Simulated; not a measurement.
# NiI2 monolayer: which magnetic order is lowest, part 2 of 2

A self-consistent run ends on one state, which hangs on the start. Several orders of NiI2 monolayer are therefore started and their energies compared.

Plane-wave spin-polarised DFT; first run at LDA with U = 6 eV on Ni d; each input names its own settings.

So far: The starting structure; A first, coarse relaxation; Relaxation.

**4. Order 1, typed as ferro +**

Level of this step: LDA with U = 6 eV on Ni d; plane-wave spin-polarised DFT, collinear, PAW, self-consistent single point; PAW set soft_1.

A self-consistent run from these starting moments shows which magnetic state they lead to.

All moments start parallel, the simplest order.

input.yaml reads:

```yaml
crystal:
  lattice:
    - [3.89200007, 0.0, 0.0]
    - [-1.94600004, 3.37057093, 0.0]
    - [0.0, 0.0, 18.272333]
  atoms:
    - { symbol: Ni, position: [0.0, 0.0, 0.5], spin: 2.0 }
    - { symbol: I, position: [0.66666667, 0.33333333, 0.58172156] }
    - { symbol: I, position: [0.33333333, 0.66666667, 0.41827844] }
magnetization:
  spin_polarized: true
kpoints:
  mp_grid: { grid: [8, 8, 1] }
hamiltonian:
  xc: lda
  hubbard:
    sites: [{ species: Ni, l: d, u_eff: 6.0 }]
    projectors: ortho-atomic
  pseudopotentials: { kind: paw, paw: { folder: soft_1 }, xc_functional: pbe }
scf:
  occupations: { method: fermi_dirac, width: 0.02 }
checkpoint:
  write: ground.run
  compress: false
  write_wavefunctions: false
  write_every: 100000
```

The run is started by

```
$ dft run input.yaml --threads 4 --pin off --max-ram 8192MiB --backend cpu --events-out ev --progress --plain --runs-dir out
```

Numbers of over 12 decimals in the logs are rounded to 6 here.

The program printed:

```text
[...]
Crystal: 3 atoms, lattice volume = 239.701 Å³
Basis set: ecut = 420 eV, 4741 PW (Γ)
Bands: 33, of which v1, the nominal top of the filled ones, is band 26 counted from 1 (25 counted from 0)
Symmetry: 12 space group operations
[...]
k-points: 10 of 64
[...]
Starting moments: Σ|m| = 2 μB on 1 of 3 sites
[...]
SCF iter   1: F=—  HF=-20483.786695 eV  |F-HF|=—  |Δ(HF+E_count)|=         —  Δρ=8.62e-2 (↑5.79e-3 ↓8.62e-2)  dr2=1.72e1  dr2_m=4.41e0  M=1.240 μB ∫|m|=1.277 μB  β_m=0.30  ethr=3.10e-3  ⟨swp⟩=13.6  Hψ=3991  notcnv=0  defer=1
[...]
SCF iter   7: F=—  HF=-20483.476000 eV  |F-HF|=—  |Δ(HF+E_count)|=   5.24e-2  Δρ=2.12e-3 (↑7.72e-4 ↓2.12e-3)  dr2=1.72e-2  dr2_m=1.04e-3  M=2.000 μB ∫|m|=2.045 μB  β_m=0.30  ethr=1.95e-5  ⟨swp⟩=3.2  Hψ=1206  notcnv=0  defer=38
[...]
spin-set hold released at iteration 7 (site moments contracting): the magnetisation degrees of freedom join the quasi-Newton model from the next iteration; the mixer history was flushed
SCF iter   8: F=—  HF=-20483.505179 eV  |F-HF|=—  |Δ(HF+E_count)|=   2.92e-2  Δρ=3.33e-3 (↑3.80e-4 ↓3.33e-3)  dr2=2.96e-2  dr2_m=5.01e-3  M=2.000 μB ∫|m|=2.045 μB  β_m=0.39  ethr=1.95e-5  ⟨swp⟩=3.0  Hψ=1175  notcnv=0  defer=38
[...]
SCF iter  18: F=-20483.553876 eV  HF=-20483.553876 eV  |F-HF|=7.28e-12  |Δ(HF+E_count)|=  4.73e-11  Δρ=2.92e-8 (↑2.05e-8 ↓2.92e-8)  dr2=1.37e-12  dr2_m=1.02e-12  M=2.000 μB ∫|m|=2.037 μB  ethr=1.80e-12  ⟨swp⟩=1.1  Hψ=1559  notcnv=0
SCF 1 converged in 18 iterations: F = -20483.553876 eV  dr2 = 1.37e-12
[...]
SCF converged after 18 iterations
an eigenvalue changed by more than its tolerance at an iteration that met the thresholds in force, so the SCF went on 1 time: the last check found none over its tolerance
Magnetization: 2.0000 μB (27.0000 up, 25.0000 down)
Absolute magnetization: 2.0354 μB (∫|ρ↑−ρ↓|, with the PAW one-centre terms)
[...]
Per-site moments (μB) at R_I (Å): [(1.357739, 1.112909), (0.188785, 1.112909), (0.188785, 1.112909)]
Free energy (F): -20483.553876 eV
[...]
Internal energy: -20483.553876 eV  (E = F + TS)
E sigma→0 (E₀):  -20483.553876 eV
Fermi energy:    -0.425860 eV
[...]
Occupation matrices written to <dir>
```

The job ended after 9.2 s (4 threads of Arm Neoverse N1, shared host; peak memory 0.57 GiB; 34 s of CPU time).

Reading the cycles: dr2 is the Hartree energy of the density residual (eV), the measure of convergence; HF is the Harris–Foulkes estimate of the energy, which meets the free energy F at convergence.

Site moment by atom:

| atom | site moment (μB) |
| --- | --- |
| Ni1 | 1.36 |
| I2 | 0.19 |
| I3 | 0.19 |

The run ends ferromagnetic, with moments up to 1.36 μB.

**5. Order 2, typed as antiferro q=(0,1/2,0) +−**

Wavevectors q are in fractions of the reciprocal vectors of the first cell as typed.

Now an order with opposed moments, at the same cutoff and smearing.

To compare like with like, the orbital state of the lowest run so far is carried over.

This order needs a doubled cell of 6 atoms.

input.yaml reads:

```yaml
crystal:
  lattice:
    - [3.89200007, 0.0, 0.0]
    - [-3.89200008, 6.74114186, 0.0]
    - [0.0, 0.0, 18.272333]
  atoms:
    - { symbol: Ni, position: [0.0, 0.0, 0.5], spin: 2.0 }
    - { symbol: Ni, position: [0.0, 0.5, 0.5], spin: -2.0 }
    - { symbol: I, position: [0.66666667, 0.166666665, 0.58172156] }
    - { symbol: I, position: [0.66666667, 0.666666665, 0.58172156] }
    - { symbol: I, position: [0.33333333, 0.333333335, 0.41827844] }
    - { symbol: I, position: [0.33333333, 0.833333335, 0.41827844] }
magnetization:
  spin_polarized: true
kpoints:
  mp_grid: { grid: [8, 4, 1] }
hamiltonian:
  xc: lda
  hubbard:
    occupation_matrices:
      a0_more:
        matrix:
          - [0.995, 0.0, 0.0, 0.0, 0.0]
          - [0.0, 0.996, 0.0, 0.0, -0.0007]
          - [0.0, 0.0, 0.996, -0.0007, 0.0]
          - [0.0, 0.0, -0.0007, 0.9945, 0.0]
          - [0.0, -0.0007, 0.0, 0.0, 0.9945]
      a0_less:
        matrix:
          - [0.9902, 0.0, 0.0, 0.0, 0.0]
          - [0.0, 0.5663, 0.0, 0.0, 0.2941]
          - [0.0, 0.0, 0.5663, 0.2941, 0.0]
          - [0.0, 0.0, 0.2941, 0.7851, 0.0]
          - [0.0, 0.2941, 0.0, 0.0, 0.7851]
    sites:
      - { site: 0, l: d, u_eff: 6.0, starting_ns: [{ spin: up, occupation_matrix: a0_more }, { spin: down, occupation_matrix: a0_less }] }
      - { site: 1, l: d, u_eff: 6.0, starting_ns: [{ spin: up, occupation_matrix: a0_less }, { spin: down, occupation_matrix: a0_more }] }
    projectors: ortho-atomic
  pseudopotentials: { kind: paw, paw: { folder: soft_1 }, xc_functional: pbe }
scf:
  occupations: { method: fermi_dirac, width: 0.02 }
  lower_state_search: "off"
checkpoint:
  write: ground.run
  compress: false
  write_wavefunctions: false
  write_every: 100000
```

The program printed:

```text
[...]
Crystal: 6 atoms, lattice volume = 479.403 Å³
Basis set: ecut = 420 eV, 9367 PW (Γ)
Bands: 65, of which v1, the nominal top of the filled ones, is band 52 counted from 1 (51 counted from 0)
Symmetry: 4 space group operations
[...]
k-points: 13 of 32
[...]
Starting moments: Σ|m| = 4 μB on 2 of 6 sites
Starting magnetic order: antiferromagnet; a translation exchanges its spin sublattices: spin-degenerate at every k-point
[...]
SCF iter   1: F=—  HF=-40968.533539 eV  |F-HF|=—  |Δ(HF+E_count)|=         —  Δρ=4.56e-2 (↑4.56e-2 ↓4.56e-2)  dr2=1.93e1  dr2_m=4.91e0  M=0.000 μB ∫|m|=2.557 μB  β_m=0.30  ethr=3.10e-3  ⟨swp⟩=11.6  Hψ=4378  notcnv=0  defer=24
[...]
SCF iter  20: F=-40967.072877 eV  HF=-40967.072877 eV  |F-HF|=2.04e-10  |Δ(HF+E_count)|=  1.02e-10  Δρ=9.46e-8 (↑9.46e-8 ↓9.46e-8)  dr2=1.07e-10  dr2_m=1.31e-11  M=0.000 μB ∫|m|=3.570 μB  ethr=1.00e-12  ⟨swp⟩=1.0  Hψ=1827  notcnv=0
SCF 1 converged in 20 iterations: F = -40967.072877 eV  dr2 = 1.07e-10
[...]
SCF converged after 20 iterations
[...]
Magnetization: 0.0000 μB (52.0000 up, 52.0000 down)
Absolute magnetization: 3.5378 μB (∫|ρ↑−ρ↓|, with the PAW one-centre terms)
[...]
Per-site moments (μB) at R_I (Å): [(1.364904, 1.112909), (-1.364904, 1.112909), (0.063399, 1.112909), (-0.063399, 1.112909), (-0.063399, 1.112909), (0.063399, 1.112909)]
Free energy (F): -40967.072877 eV
[...]
Internal energy: -40967.072877 eV  (E = F + TS)
E sigma→0 (E₀):  -40967.072877 eV
Fermi energy:    -0.467741 eV
[...]
--- Specified on-site occupations, and those of the state reported ---
  electrons in the specified blocks: 17.3380 specified, 17.3222 found
  site 0 (l=d) ↓: largest change of an orbital's occupation 0.0061; electrons 3.6930 specified, 3.6862 found; spectral distance 0.0069
  site 1 (l=d) ↑: largest change of an orbital's occupation 0.0061; electrons 3.6930 specified, 3.6862 found; spectral distance 0.0069
[...]
Occupation matrices written to <dir>
```

Elapsed: 33 s, on 4 threads; peak memory 1.3 GiB.

Site moment by atom:

| atom | site moment (μB) |
| --- | --- |
| Ni1 | 1.36 |
| Ni2 | -1.36 |
| I3 | 0.06 |
| I4 | -0.06 |
| I5 | -0.06 |
| I6 | 0.06 |

The run ends antiferromagnetic, with moments up to 1.36 μB, 5.81 meV an atom above the first run in free energy.

**6. Energies of the orders**

Lowest of the starts tried; no proof of the ground state. Ranking, by row:

| typed order | final state | order kept | energy over the lowest (meV an atom) | energy (meV a magnetic atom) | largest moment (μB) | net moment (μB a cell) | atoms |
| --- | --- | --- | --- | --- | --- | --- | --- |
| ferro + | ferromagnetic | yes | 0 | 0 | 1.358 | 2 | 3 |
| antiferro q=(0,1/2,0) +- | antiferromagnetic | yes | 5.813 | 17.44 | 1.365 | 0 | 6 |

**7. Outcome**

```yaml
lowest_state_found: ferromagnetic (typed ferro +)
largest_site_moment_in_that_state: 1.36 μB
net_moment_a_cell_in_that_state: 2 μB
next_state: antiferromagnetic, 17.4 meV a magnetic atom higher
```

Of the runs that finished, the ferromagnetic state from the start «ferro +» lies lowest, with moments up to 1.36 μB, 17 meV a magnetic atom below the next, an antiferromagnetic state. The moments on Ni change by no more than 1 % between the orders, so they keep their size. A coupling run on the lowest state with moments reads a negative rotation (-18 meV a cell at q = (0.00, 0.20, 0.00) of its cell, a point of a coarse mesh), so another order, collinear or not, may lie lower; for orders in the ranking the self-consistent energies outweigh this reading.

**Limits.** Only the starts of this study were tried; further patterns, canted and longer-period orders are not in the ranking.

[Logs and program files are shortened in this print: banners, set-up blocks, solver, clock and traceback lines can be left out without a mark of their own.]

[Logs are printed without paths, hosts, clocks, repeated set-up lines and the standing remarks that a program may print on its own settings, such as how far it seeks lower states.]

[Hosts, paths, dates, database ids (printed as entryN), source tags and the programs' standing remarks are cut or masked in the printed files.]

[Where a cell is said to come from a database of computed structures, the database is the Materials Project.]
